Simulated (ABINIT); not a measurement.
Entries from a set of simulations; values are calculated unless marked as measured.

### SnSe (F-43m): phonons by linear response

Symmetry: F-43m, No. 216, cubic system. The conventional cell has a = 6.550 Å, b = 6.550 Å, c = 6.550 Å, α = 90.00°, β = 90.00°, γ = 90.00°. Nearest to Sn lie 4 Se at 2.84 Å. Se has 4 Sn at 2.84 Å nearest. Farther neighbours and most contacts between anions are not listed.

```yaml
method: DFT LDA, scalar-relativistic, plane waves, HGH norm-conserving pseudopotentials
program: ABINIT 10.8.3
settings_of_one_run: cutoff 20 Ha, 8×8×8 k-mesh, nonlocal form spherical harmonics, fermi-dirac occupations, smearing width 0.01 Ha, tolvrs 1.00e-10, 2×2×2 q-mesh
notes: The structure was built from a prototype and need not be the compound’s stable phase. The program’s warnings: Pseudopotential file pspxc: 1, not equal TO input ixc: 7 
 and ASR/=0 not allowed with q/=0 => ASR reset to 0 locally 
. The base run prints -0.59 GPa, mostly the error of a finite basis; the relaxation, with a smoothed and higher cutoff, had brought the cell to rest. The most unstable solved mode lies at q = (0.5, 0.5, 0), on the zone boundary, so the distortion that it points to doubles the cell. These are harmonic frequencies: anharmonic shifts and widths and the lattice’s thermal expansion are left out. The HGH files keep few electrons and have no core correction, which is cheap but rough for Sn. In a metal the frequencies hang on the k mesh and the smearing, most of all near Kohn anomalies.
space_group_after_relaxation: F-43m
volume_per_atom: 35.1 Å³
highest_optical_zone_centre_mode_no_lo_to_term: 124.7 cm⁻¹
q_mesh: 2×2×2
lowest_mode_on_the_q_mesh_acoustic_ones_at_the_zone_centre_apart: -43.9 cm⁻¹
imaginary_modes_on_the_q_mesh: yes
```

SnSe (F-43m) is unstable: a mode solved on the 2×2×2 mesh is imaginary, 44i cm⁻¹; its spectrum reaches 125 cm⁻¹. At the LDA level the optical modes of SnSe (F-43m) at the zone centre lie at 125 cm⁻¹.

Wall times in the study that this comes from, which may hold more runs than are used here (ABINIT, LDA, SnSe, 2 atoms), on shared hosts:

| run | k-mesh | cutoff | q-mesh | hardware | wall time |
| --- | --- | --- | --- | --- | --- |
| single point | 6×6×6 | 20 Ha | – | 2 MPI ranks of Intel Xeon at 2.70GHz | 9.7 s |
| relax cell and atoms | 4×4×4 | 21 Ha | – | 2 MPI ranks of Intel Xeon at 2.70GHz | 34 s |
| relax cell and atoms | 8×8×8 | 26 Ha | – | 2 MPI ranks of Intel Xeon at 2.70GHz | 89 s |
| single point | 8×8×8 | 20 Ha | – | 2 MPI ranks of Intel Xeon at 2.70GHz | 14 s |
| zone-centre linear response | 8×8×8 | 20 Ha | – | 2 MPI ranks of Intel Xeon at 2.70GHz | 2.3 min |
| phonons by linear response | 8×8×8 | 20 Ha | 2×2×2 | 2 MPI ranks of Intel Xeon at 2.70GHz | 25 min |
| phonon dispersion | 8×8×8 | 20 Ha | 2×2×2 | 1 thread of Intel Xeon at 2.70GHz | 0.75 s |
| phonon density of states | 8×8×8 | 20 Ha | 2×2×2 | 1 thread of Intel Xeon at 2.70GHz | 0.85 s |

Each time is that of one step. Some steps read the files of earlier runs, which need not all be listed here.

[Host names and launcher messages were left out of these logs when they were recorded.]

[Logs are printed without paths, hosts, clocks, repeated set-up lines and the standing remarks that a program may print on its own settings, such as how far it seeks lower states.]

[Hosts, paths, dates, database ids (printed as entryN), source tags and the programs' standing remarks are cut or masked in the printed files.]
